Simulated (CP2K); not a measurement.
# NEXAFS of mercaptoacetaldehyde from linear-response TDDFT, part 2 of 2

Where do the core excitations of mercaptoacetaldehyde lie (S L₂,₃ and C K edges), and which settings decide that?

CP2K 2026.2; core excitations of mercaptoacetaldehyde by linear-response TDDFT with core-valence separation.

So far. Step 2 (Geometry): The optimisation converged. Bond lengths (Å): O1–C2 1.219, C2–C3 1.513, C3–S4 1.832, C–H 1.096 to 1.118, S–H 1.352. Step 4 (GW2X correction, S L₂,₃ edge): The lowest line over the strength cut lies at 166.91 eV, against 163.29 eV (PBEh(45%), aug-cc-pVDZ).

**5. C K edge, PBEh(45%), aug-cc-pVDZ**

Level of this step: core excitations by linear-response TDDFT with core-valence separation, all-electron GAPW, PBEh(45%) (CP2K).

One atom of each bonding pattern is excited: C2 (bonded to C, O and H) and C3 (bonded to C, S and 2 H).

run.inp reads:

```
&GLOBAL
  PROJECT mol
  RUN_TYPE ENERGY
  PRINT_LEVEL LOW
  PREFERRED_DIAG_LIBRARY SCALAPACK
&END GLOBAL
&FORCE_EVAL
  &DFT
    BASIS_SET_FILE_NAME EMSL_BASIS_SETS
    POTENTIAL_FILE_NAME POTENTIAL
    AUTO_BASIS RI_XAS MEDIUM
    CHARGE 0
    &MGRID
      CUTOFF 300
      REL_CUTOFF 50
      NGRIDS 5
    &END MGRID
    &QS
      METHOD GAPW
    &END QS
    &POISSON
      PERIODIC NONE
      PSOLVER WAVELET
    &END POISSON
    &SCF
      SCF_GUESS ATOMIC
      EPS_SCF 1.0E-07
      MAX_SCF 60
    &END SCF
    &XC
      &XC_FUNCTIONAL
        &HYB_GGA_XC_PBEH
          _BETA 0.45
        &END HYB_GGA_XC_PBEH
      &END XC_FUNCTIONAL
      &HF
        FRACTION 0.45
        &MEMORY
          MAX_MEMORY 4800
        &END MEMORY
      &END HF
    &END XC
    &XAS_TDP
      &DONOR_STATES
        DEFINE_EXCITED BY_INDEX
        ATOM_LIST 2 3
        STATE_TYPES 1s 1s
        N_SEARCH 8
        LOCALIZE
      &END DONOR_STATES
      TAMM_DANCOFF T
      N_EXCITED 30
      GRID C 150 200
      &KERNEL
        RI_REGION 3
        &XC_FUNCTIONAL
          &HYB_GGA_XC_PBEH
            _BETA 0.45
          &END HYB_GGA_XC_PBEH
        &END XC_FUNCTIONAL
        &EXACT_EXCHANGE
          FRACTION 0.45
        &END EXACT_EXCHANGE
      &END KERNEL
    &END XAS_TDP
    &LOCALIZE
    &END LOCALIZE
  &END DFT
  &SUBSYS
    &CELL
      ABC 12 12 12
      PERIODIC NONE
    &END CELL
    &TOPOLOGY
      &CENTER_COORDINATES
      &END CENTER_COORDINATES
    &END TOPOLOGY
    &COORD
      O    -2.050701    0.137217   -0.654994
      C    -1.081555   -0.051345    0.060777
      C     0.299347    0.501367   -0.215961
      S     1.465747   -0.889523   -0.466720
      H    -1.157995   -0.690084    0.975665
      H     0.649445    1.136688    0.609249
      H     0.292662    1.083509   -1.144894
      H     1.583049   -1.227828    0.836879
    &END COORD
    &KIND O
      BASIS_SET aug-cc-pVDZ
      POTENTIAL ALL
    &END KIND
    &KIND C
      BASIS_SET aug-cc-pVDZ
      POTENTIAL ALL
    &END KIND
    &KIND S
      BASIS_SET aug-cc-pVDZ
      POTENTIAL ALL
    &END KIND
    &KIND H
      BASIS_SET aug-cc-pVDZ
      POTENTIAL ALL
    &END KIND
  &END SUBSYS
&END FORCE_EVAL
```

Command:

```console
$ OMP_NUM_THREADS=2 cp2k.psmp -i run.inp -o run.out
```

Numbers of over 12 decimals in the logs are rounded to 6 here.

The log of the run:

```text
 [... SCF ...]
 Total energy:                                              -551.762145
 [...]
  # Start of calculations for donor state of type 1s for atom   2 of kind C
    The following localized MO(s) have been associated with the donor state(s)
    based on the overlap with the components of a minimal STO basis:
                                             Spin   MO index     overlap(sum)
                                                1          3          0.99512
[...]
Mulliken population analysis retricted to the associated MO(s) yields:
                                                  Spin  MO index     charge
                                                     1         4      0.991
    Calculations done:
    First singlet XAS excitation energy (eV):                283.222631
  !===========================================================================!
  !     End of TDDFPT driven X-rays absorption spectroscopy calculations      !
  !===========================================================================!
 ENERGY| Total FORCE_EVAL ( QS ) energy [hartree]           -551.762145
```

Wall time 44 s (2 threads of Arm Neoverse V1, shared host); peak memory 1.3 GiB.

132 basis functions. The leading line of an atom is its first one with 35 % of the strongest within 2.5 eV of its lowest line over the strength cut. The first lines with a strength over 0.0015, states within 0.01 eV together:

```csv
atom,energy (eV),states,"strength, one atom"
"C2 (bonded to C, O and H)",281.65,1,0.0687
,286.56,1,0.0131
,287.34,1,0.0027
,287.57,1,0.0044
,288.12,1,0.0016
,288.80,1,0.0090
,289.30,1,0.0030
"C3 (bonded to C, S and 2 H)",283.22,1,0.0185
,284.40,1,0.0220
,284.92,1,0.0183
,285.73,1,0.0220
,286.01,1,0.0081
,286.65,1,0.0050
,287.06,1,0.0037
```

On this uncorrected scale the thresholds (GW2X ionisation energy less its shift, from the run below) lie at C2 289.0 and C3 287.5 eV; lines above them are discretised continuum.

Broadened with Gaussians of full width 0.5 eV, alike atoms added (oscillator strength per eV; rows of zeros left out):

```csv
E (eV),sum,C2,C3
281.00,0.001,0.001,0.000
281.25,0.022,0.022,0.000
281.50,0.101,0.101,0.000
281.75,0.116,0.116,0.000
282.00,0.033,0.033,0.000
282.25,0.002,0.002,0.000
282.75,0.003,0.000,0.003
283.00,0.020,0.000,0.020
283.25,0.034,0.000,0.034
283.50,0.015,0.000,0.015
283.75,0.002,0.000,0.002
284.00,0.007,0.000,0.007
284.25,0.033,0.000,0.033
284.50,0.042,0.000,0.042
284.75,0.035,0.000,0.035
285.00,0.033,0.000,0.033
285.25,0.014,0.000,0.014
285.50,0.025,0.000,0.025
285.75,0.048,0.000,0.048
286.00,0.034,0.001,0.033
286.25,0.020,0.009,0.012
286.50,0.032,0.024,0.008
286.75,0.027,0.016,0.011
287.00,0.015,0.004,0.011
287.25,0.018,0.007,0.010
287.50,0.021,0.012,0.010
287.75,0.023,0.007,0.016
288.00,0.030,0.004,0.026
288.25,0.042,0.005,0.037
288.50,0.037,0.010,0.027
288.75,0.038,0.018,0.020
289.00,0.026,0.014,0.013
289.25,0.025,0.014,0.011
289.50,0.038,0.023,0.014
289.75,0.038,0.027,0.011
290.00,0.034,0.023,0.011
290.25,0.024,0.012,0.012
290.50,0.016,0.010,0.007
290.75,0.014,0.011,0.003
291.00,0.008,0.005,0.003
291.25,0.010,0.005,0.005
291.50,0.024,0.016,0.009
291.75,0.041,0.032,0.009
292.00,0.036,0.027,0.008
292.25,0.031,0.019,0.012
292.50,0.043,0.019,0.024
292.75,0.028,0.007,0.020
293.00,0.017,0.005,0.012
293.25,0.020,0.010,0.010
293.50,0.024,0.016,0.008
293.75,0.026,0.014,0.012
```

**6. GW2X correction, C K edge**

Changed: GW2X switched on. The orbitals of the earlier run with this functional and basis are copied in, so most of the SCF is skipped.

Edit run.inp of step 5 so:

```diff
@@ -25,3 +25,3 @@
     &SCF
-      SCF_GUESS ATOMIC
+      SCF_GUESS RESTART
       EPS_SCF 1.0E-07
@@ -64,2 +64,4 @@
       &END KERNEL
+      &GW2X
+      &END GW2X
     &END XAS_TDP
```

The log of the run:

```text
 [... SCF ...]
 Total energy:                                              -551.762145
 [...]
  # Start of calculations for donor state of type 1s for atom   2 of kind C
    The following localized MO(s) have been associated with the donor state(s)
    based on the overlap with the components of a minimal STO basis:
                                             Spin   MO index     overlap(sum)
                                                1          3          0.99512
[...]
4                        0.000001
      Final GW2X shift for this donor MO (eV):   5.823386
    Calculations done:
    First singlet XAS excitation energy (eV):                289.046015
    Ionization potentials for XPS (GW2X):                    293.334484
  !===========================================================================!
  !     End of TDDFPT driven X-rays absorption spectroscopy calculations      !
  !===========================================================================!
 ENERGY| Total FORCE_EVAL ( QS ) energy [hartree]           -550.455095
```

It took 18 s on 2 threads; peak memory 1.3 GiB.

The closing ENERGY line (-550.455 Ha) differs from the SCF total energy (-551.762 Ha); it is printed after the GW2X step and isn't used here.

Against PBEh(45%) in aug-cc-pVDZ, the leading lines move by +6.82 eV (C2, to 288.47) and +5.83 eV (C3, to 289.05).

```csv
atom,GW2X shift (eV),core ionisation energy (eV),leading line (eV),term value (eV)
C2,6.82,295.78,288.47,7.31
C3,5.82,293.33,289.05,4.28
```

**7. Another functional, S L₂,₃ edge**

Changed: functional from PBEh(45%) to BHandHLYP.

run.inp reads:

```
&GLOBAL
  PROJECT mol
  RUN_TYPE ENERGY
  PRINT_LEVEL LOW
  PREFERRED_DIAG_LIBRARY SCALAPACK
&END GLOBAL
&FORCE_EVAL
  &DFT
    BASIS_SET_FILE_NAME EMSL_BASIS_SETS
    POTENTIAL_FILE_NAME POTENTIAL
    AUTO_BASIS RI_XAS MEDIUM
    CHARGE 0
    &MGRID
      CUTOFF 300
      REL_CUTOFF 50
      NGRIDS 5
    &END MGRID
    &QS
      METHOD GAPW
    &END QS
    &POISSON
      PERIODIC NONE
      PSOLVER WAVELET
    &END POISSON
    &SCF
      SCF_GUESS ATOMIC
      EPS_SCF 1.0E-07
      MAX_SCF 60
    &END SCF
    &RELATIVISTIC
      METHOD ZORA
      ZORA_TYPE MP
      TRANSFORMATION ATOM
    &END RELATIVISTIC
    &XC
      &XC_FUNCTIONAL
        &HYB_GGA_XC_BHANDHLYP
        &END HYB_GGA_XC_BHANDHLYP
      &END XC_FUNCTIONAL
      &HF
        FRACTION 0.5
        &MEMORY
          MAX_MEMORY 4800
        &END MEMORY
      &END HF
    &END XC
    &XAS_TDP
      &DONOR_STATES
        DEFINE_EXCITED BY_INDEX
        ATOM_LIST 4
        STATE_TYPES 2p
        N_SEARCH 8
        LOCALIZE
      &END DONOR_STATES
      TAMM_DANCOFF T
      N_EXCITED 16
      EXCITATIONS RCS_SINGLET
      EXCITATIONS RCS_TRIPLET
      SOC
      GRID S 150 200
      &KERNEL
        RI_REGION 3
        &XC_FUNCTIONAL
          &HYB_GGA_XC_BHANDHLYP
          &END HYB_GGA_XC_BHANDHLYP
        &END XC_FUNCTIONAL
        &EXACT_EXCHANGE
          FRACTION 0.5
        &END EXACT_EXCHANGE
      &END KERNEL
    &END XAS_TDP
    &LOCALIZE
    &END LOCALIZE
  &END DFT
  &SUBSYS
    &CELL
      ABC 12 12 12
      PERIODIC NONE
    &END CELL
    &TOPOLOGY
      &CENTER_COORDINATES
      &END CENTER_COORDINATES
    &END TOPOLOGY
    &COORD
      O    -2.050701    0.137217   -0.654994
      C    -1.081555   -0.051345    0.060777
      C     0.299347    0.501367   -0.215961
      S     1.465747   -0.889523   -0.466720
      H    -1.157995   -0.690084    0.975665
      H     0.649445    1.136688    0.609249
      H     0.292662    1.083509   -1.144894
      H     1.583049   -1.227828    0.836879
    &END COORD
    &KIND O
      BASIS_SET aug-cc-pVDZ
      POTENTIAL ALL
    &END KIND
    &KIND C
      BASIS_SET aug-cc-pVDZ
      POTENTIAL ALL
    &END KIND
    &KIND S
      BASIS_SET aug-cc-pVDZ
      POTENTIAL ALL
    &END KIND
    &KIND H
      BASIS_SET aug-cc-pVDZ
      POTENTIAL ALL
    &END KIND
  &END SUBSYS
&END FORCE_EVAL
```

The log of the run:

```text
 [... SCF ...]
 Total energy:                                              -553.591620
 [...]
  # Start of calculations for donor state of type 2p for atom   4 of kind S
    The following localized MO(s) have been associated with the donor state(s)
    based on the overlap with the components of a minimal STO basis:
                                             Spin   MO index     overlap(sum)
                                                1          6          1.70638
[...]
1         8      1.000
    Calculations done:
    First singlet XAS excitation energy (eV):                164.812850
    First triplet XAS excitation energy (eV):                164.679202
    First SOC XAS excitation energy (eV):                    164.319573
  !===========================================================================!
  !     End of TDDFPT driven X-rays absorption spectroscopy calculations      !
  !===========================================================================!
 ENERGY| Total FORCE_EVAL ( QS ) energy [hartree]           -553.591620
```

The job ended after 42 s (2 threads; peak memory 1.3 GiB).

The lowest line over the strength cut lies at 164.49 eV, against 163.29 eV (PBEh(45%), aug-cc-pVDZ).

**8. Another functional, C K edge**

Changed: functional from PBEh(45%) to PBEh(60%).

Edit run.inp of step 5 so:

```diff
@@ -32,3 +32,3 @@
         &HYB_GGA_XC_PBEH
-          _BETA 0.45
+          _BETA 0.60
         &END HYB_GGA_XC_PBEH
@@ -36,3 +36,3 @@
       &HF
-        FRACTION 0.45
+        FRACTION 0.6
         &MEMORY
@@ -57,3 +57,3 @@
           &HYB_GGA_XC_PBEH
-            _BETA 0.45
+            _BETA 0.60
           &END HYB_GGA_XC_PBEH
@@ -61,3 +61,3 @@
         &EXACT_EXCHANGE
-          FRACTION 0.45
+          FRACTION 0.6
         &END EXACT_EXCHANGE
```

The log of the run:

```text
 [... SCF ...]
 Total energy:                                              -551.790614
 [...]
  # Start of calculations for donor state of type 1s for atom   2 of kind C
    The following localized MO(s) have been associated with the donor state(s)
    based on the overlap with the components of a minimal STO basis:
                                             Spin   MO index     overlap(sum)
                                                1          3          0.99572
[...]
Mulliken population analysis retricted to the associated MO(s) yields:
                                                  Spin  MO index     charge
                                                     1         4      0.992
    Calculations done:
    First singlet XAS excitation energy (eV):                287.641359
  !===========================================================================!
  !     End of TDDFPT driven X-rays absorption spectroscopy calculations      !
  !===========================================================================!
 ENERGY| Total FORCE_EVAL ( QS ) energy [hartree]           -551.790614
```

Elapsed: 43 s, on 2 threads; peak memory 1.3 GiB.

Against PBEh(45%) in aug-cc-pVDZ, the leading lines move by +3.63 eV (C2, to 285.28) and +4.42 eV (C3, to 287.64); the strength of C2's goes from 0.0687 to 0.0771. The next line of C2 over the strength cut lies 6.05 eV higher, against 4.91.

**9. Another basis, S L₂,₃ edge**

Changed: basis from aug-cc-pVDZ to 6-31G*.

run.inp reads:

```
&GLOBAL
  PROJECT mol
  RUN_TYPE ENERGY
  PRINT_LEVEL LOW
  PREFERRED_DIAG_LIBRARY SCALAPACK
&END GLOBAL
&FORCE_EVAL
  &DFT
    BASIS_SET_FILE_NAME EMSL_BASIS_SETS
    POTENTIAL_FILE_NAME POTENTIAL
    AUTO_BASIS RI_XAS MEDIUM
    CHARGE 0
    &MGRID
      CUTOFF 300
      REL_CUTOFF 50
      NGRIDS 5
    &END MGRID
    &QS
      METHOD GAPW
    &END QS
    &POISSON
      PERIODIC NONE
      PSOLVER WAVELET
    &END POISSON
    &SCF
      SCF_GUESS ATOMIC
      EPS_SCF 1.0E-07
      MAX_SCF 60
    &END SCF
    &RELATIVISTIC
      METHOD ZORA
      ZORA_TYPE MP
      TRANSFORMATION ATOM
    &END RELATIVISTIC
    &XC
      &XC_FUNCTIONAL
        &HYB_GGA_XC_PBEH
          _BETA 0.45
        &END HYB_GGA_XC_PBEH
      &END XC_FUNCTIONAL
      &HF
        FRACTION 0.45
        &MEMORY
          MAX_MEMORY 4800
        &END MEMORY
      &END HF
    &END XC
    &XAS_TDP
      &DONOR_STATES
        DEFINE_EXCITED BY_INDEX
        ATOM_LIST 4
        STATE_TYPES 2p
        N_SEARCH 8
        LOCALIZE
      &END DONOR_STATES
      TAMM_DANCOFF T
      N_EXCITED 16
      EXCITATIONS RCS_SINGLET
      EXCITATIONS RCS_TRIPLET
      SOC
      GRID S 150 200
      &KERNEL
        RI_REGION 3
        &XC_FUNCTIONAL
          &HYB_GGA_XC_PBEH
            _BETA 0.45
          &END HYB_GGA_XC_PBEH
        &END XC_FUNCTIONAL
        &EXACT_EXCHANGE
          FRACTION 0.45
        &END EXACT_EXCHANGE
      &END KERNEL
    &END XAS_TDP
    &LOCALIZE
    &END LOCALIZE
  &END DFT
  &SUBSYS
    &CELL
      ABC 12 12 12
      PERIODIC NONE
    &END CELL
    &TOPOLOGY
      &CENTER_COORDINATES
      &END CENTER_COORDINATES
    &END TOPOLOGY
    &COORD
      O    -2.050701    0.137217   -0.654994
      C    -1.081555   -0.051345    0.060777
      C     0.299347    0.501367   -0.215961
      S     1.465747   -0.889523   -0.466720
      H    -1.157995   -0.690084    0.975665
      H     0.649445    1.136688    0.609249
      H     0.292662    1.083509   -1.144894
      H     1.583049   -1.227828    0.836879
    &END COORD
    &KIND O
      BASIS_SET 6-31G*
      POTENTIAL ALL
    &END KIND
    &KIND C
      BASIS_SET 6-31G*
      POTENTIAL ALL
    &END KIND
    &KIND S
      BASIS_SET 6-31G*
      POTENTIAL ALL
    &END KIND
    &KIND H
      BASIS_SET 6-31G*
      POTENTIAL ALL
    &END KIND
  &END SUBSYS
&END FORCE_EVAL
```

The log of the run:

```text
 [... SCF ...]
 Total energy:                                              -553.361181
 [...]
  # Start of calculations for donor state of type 2p for atom   4 of kind S
    The following localized MO(s) have been associated with the donor state(s)
    based on the overlap with the components of a minimal STO basis:
                                             Spin   MO index     overlap(sum)
                                                1          6          1.71071
[...]
1         8      1.000
    Calculations done:
    First singlet XAS excitation energy (eV):                163.198826
    First triplet XAS excitation energy (eV):                163.016941
    First SOC XAS excitation energy (eV):                    162.650712
  !===========================================================================!
  !     End of TDDFPT driven X-rays absorption spectroscopy calculations      !
  !===========================================================================!
 ENERGY| Total FORCE_EVAL ( QS ) energy [hartree]           -553.361181
```

The job ended after 25 s (2 threads; peak memory 1 GiB).

The lowest line over the strength cut lies at 162.85 eV, against 163.29 eV (PBEh(45%), aug-cc-pVDZ).

```csv
atom,energy (eV),states,"strength, one atom"
S4 (bonded to C and H),162.85,1,0.0021
,163.11,1,0.0016
,163.90,1,0.0004
,163.94,1,0.0016
```

**10. GW2X on another functional, C K edge**

Changed: functional from PBEh(45%) to PBEh(60%) and GW2X switched on. The orbitals of the earlier run with this functional and basis are copied in, so most of the SCF is skipped.

Edit run.inp of step 5 so:

```diff
@@ -25,3 +25,3 @@
     &SCF
-      SCF_GUESS ATOMIC
+      SCF_GUESS RESTART
       EPS_SCF 1.0E-07
@@ -32,3 +32,3 @@
         &HYB_GGA_XC_PBEH
-          _BETA 0.45
+          _BETA 0.60
         &END HYB_GGA_XC_PBEH
@@ -36,3 +36,3 @@
       &HF
-        FRACTION 0.45
+        FRACTION 0.6
         &MEMORY
@@ -57,3 +57,3 @@
           &HYB_GGA_XC_PBEH
-            _BETA 0.45
+            _BETA 0.60
           &END HYB_GGA_XC_PBEH
@@ -61,5 +61,7 @@
         &EXACT_EXCHANGE
-          FRACTION 0.45
+          FRACTION 0.6
         &END EXACT_EXCHANGE
       &END KERNEL
+      &GW2X
+      &END GW2X
     &END XAS_TDP
```

The log of the run:

```text
 [... SCF ...]
 Total energy:                                              -551.790614
 [...]
  # Start of calculations for donor state of type 1s for atom   2 of kind C
    The following localized MO(s) have been associated with the donor state(s)
    based on the overlap with the components of a minimal STO basis:
                                             Spin   MO index     overlap(sum)
                                                1          3          0.99572
[...]
4                        0.000001
      Final GW2X shift for this donor MO (eV):   0.433708
    Calculations done:
    First singlet XAS excitation energy (eV):                288.075066
    Ionization potentials for XPS (GW2X):                    293.509234
  !===========================================================================!
  !     End of TDDFPT driven X-rays absorption spectroscopy calculations      !
  !===========================================================================!
 ENERGY| Total FORCE_EVAL ( QS ) energy [hartree]           -550.459930
```

The job ended after 18 s (2 threads; peak memory 1.3 GiB).

The closing ENERGY line (-550.460 Ha) differs from the SCF total energy (-551.791 Ha); it is printed after the GW2X step and isn't used here.

Against PBEh(45%) in aug-cc-pVDZ, the leading lines move by +5.07 eV (C2, to 286.72) and +4.85 eV (C3, to 288.07). The next line of C2 over the strength cut lies 6.05 eV higher, against 4.91.

```csv
atom,GW2X shift (eV),core ionisation energy (eV),leading line (eV),term value (eV)
C2,1.44,296.03,286.72,9.31
C3,0.43,293.51,288.07,5.44
```

**11. The S L₂,₃ edge level by level**

```csv
level,exact exchange (%),S4 (eV)
PBEh(45%),45,163.4
BHandHLYP,50,164.6
PBEh(45%) + GW2X,45,167.0
```

First maxima of the broadened partial spectra.

**12. The C K edge level by level**

```csv
level,exact exchange (%),C2 (eV),C3 (eV)
PBEh(45%),45,281.65,283.22
PBEh(60%),60,285.28,287.64
PBEh(45%) + GW2X,45,288.47,289.05
PBEh(60%) + GW2X,60,286.72,288.07
```

Leading lines.

**13. Summary of results**

```yaml
c_1s_ionisation_energy_pbeh_45_gw2x: C2 295.78 and C3 293.33 eV
s_l_edge_leading_lines_pbeh_45_gw2x: S4 166.91 eV
c_k_edge_leading_lines_pbeh_45_gw2x: C2 288.47 eV and C3 289.05 eV
```

In words: With GW2X the ionisation energy of C2 follows the functional less (295.78 and 296.03 eV) than the term value does (7.31 and 9.31 eV). At the C K edge the leading line of C2 moves from 281.6 eV (PBEh(45%)) to 285.3 eV (PBEh(60%)); with GW2X it lies at 288.5 eV (PBEh(45%)) and 286.7 eV (PBEh(60%)). At PBEh(45%) + GW2X the leading lines run from C2 (bonded to C, O and H) to C3 (bonded to C, S and 2 H) over 0.58 eV. Lines are vertical, at one geometry, with no vibrational structure. GW2X ionisation energies and lines can be off by 1 to 2 eV either way, and a good line position may hide errors that cancel. Rydberg lines, and the discretised continuum above threshold, depend on the basis and the box.

[Banner, clock and machine lines of the logs are left out without a mark of their own.]

[Logs are printed without paths, hosts, clocks, repeated set-up lines and the standing remarks that a program may print on its own settings, such as how far it seeks lower states.]

[Hosts, paths, dates, database ids (printed as entryN), source tags and the programs' standing remarks are cut or masked in the printed files.]
